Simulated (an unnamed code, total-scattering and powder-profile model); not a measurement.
# The PDF of SrV

Space group Pm-3m (no. 221), a = 3.9230 Å.

```
site  atom    x    y    z
  1b    Sr  1/2  1/2  1/2
  1a     V    0    0    0
```

A made-up structure: cell and coordinates come from a PBEsol relaxation of a made-up starting structure.

G(r) = 4πr[ρ(r) − ρ₀] is calculated in real space: each pair gives a Gaussian of variance (Ui + Uj)(1 − δ₂/r² + Qbroad²r²) and weight bi bj/⟨b⟩², damped by exp(−(Qdamp r)²/2) and cut at Qmax. Settings: X-ray weights (bi = Z), Uiso Sr 0.0057, V 0.006 Å², Qmax 20 Å⁻¹, Qdamp 0.04 Å⁻¹, Qbroad 0.01 Å⁻¹, δ₂ 1 Å², r up to 25.0 Å, spherical particle of diameter 24 Å.

Q: Where are the maxima of G(r), and which pairs make the first ones?

| maximum (Å) | G (Å⁻²) | heaviest pairs near it |
| --- | --- | --- |
| 3.40 | 5.2 | Sr–V 3.397 Å, 8 per Sr on average |
| 3.91 | 3.2 | Sr–Sr 3.923 Å, 6 per Sr on average; V–V 3.923 Å, 6 per V on average |

Weights bi bj/⟨b⟩² an atom pair: Sr–Sr 1.55, Sr–V 0.94, V–V 0.57.

Maxima of clear prominence from the shortest distance on, r in Å (G in Å⁻²): 3.40 (5.2), 3.91 (3.2), 5.54 (3.9), 6.51 (5.7), 7.21 (-1.4), 7.84 (-0.1), 8.68 (4.0), 9.60 (2.1), 10.19 (2.2), 11.10 (-0.2), 11.66 (4.1), 12.41 (0.5), 12.93 (1.3), 14.05 (1.8), 14.68 (1.1), 15.07 (1.5), 16.14 (0.9), 17.01 (0.7), 17.91 (1.0), 18.72 (0.0), 19.53 (0.3).

r in Å, G in Å⁻²: 1.00 -0.4, 1.20 -0.5, 1.40 -0.5, 1.60 -0.6, 1.80 -0.7, 2.00 -0.7, 2.20 -0.8, 2.40 -0.8, 2.60 -0.8, 2.80 -1.1, 3.00 -0.9, 3.20 0.2, 3.40 5.2, 3.60 -0.2, 3.80 1.4, 4.00 2.2, 4.20 -1.2, 4.40 -1.3, 4.60 -1.4, 4.80 -1.3, 5.00 -1.5, 5.20 -1.4, 5.40 0.8, 5.60 3.3, 5.80 -1.3, 6.00 -1.5, 6.20 -1.6, 6.40 3.2, 6.60 4.2, 6.80 0.9, 7.00 -1.3, 7.20 -1.4, 7.40 -1.7, 7.60 -1.5, 7.80 -0.2, 8.00 -1.2, 8.20 -1.6, 8.40 0.2, 8.60 3.8, 8.80 3.2, 9.00 -1.2, 9.20 -1.5, 9.40 -1.0, 9.60 2.1, 9.80 -0.7, 10.00 -0.6, 10.20 2.2, 10.40 -0.9, 10.60 -1.5, 10.80 -1.6, 11.00 -0.5, 11.20 -0.6, 11.40 -0.7, 11.60 3.7, 11.80 2.1, 12.00 -1.1, 12.20 -1.0, 12.40 0.5, 12.60 -0.8, 12.80 0.3, 13.00 1.0, 13.20 -0.8, 13.40 -1.1, 13.60 -0.7, 13.80 -0.7, 14.00 1.6, 14.20 0.4, 14.40 -0.9, 14.60 0.6, 14.80 0.3, 15.00 1.2, 15.20 0.2, 15.40 -0.8, 15.60 -0.8, 15.80 -0.7, 16.00 0.2, 16.20 0.7, 16.40 -0.5, 16.60 0.1, 16.80 -0.1, 17.00 0.7, 17.20 -0.2, 17.40 -0.4, 17.60 -0.1, 17.80 0.5, 18.00 0.6, 18.20 -0.3, 18.40 -0.2, 18.60 -0.1, 18.80 -0.1, 19.00 -0.3, 19.20 -0.1, 19.40 0.1, 19.60 0.2, 19.80 -0.1, 20.00 0.2, 20.20 0.1, 20.40 0.1, 20.60 -0.2, 20.80 -0.1, 21.00 0.1, 21.20 0.0, 21.40 0.0, 21.60 0.0, 21.80 0.0, 22.00 0.0, 22.20 0.0, 22.40 0.0, 22.60 0.0, 22.80 0.0

Run time: 2 s on 4 threads of Arm Neoverse V1, shared host (unnamed code, cell relaxation, PBEsol, spin-polarised, SrV, 2 atoms, k-mesh 7×7×7, cutoff 420 eV).

[Logs are printed without paths, hosts, clocks, repeated set-up lines and the standing remarks that a program may print on its own settings, such as how far it seeks lower states.]

[A formula made up here can match a known compound.]
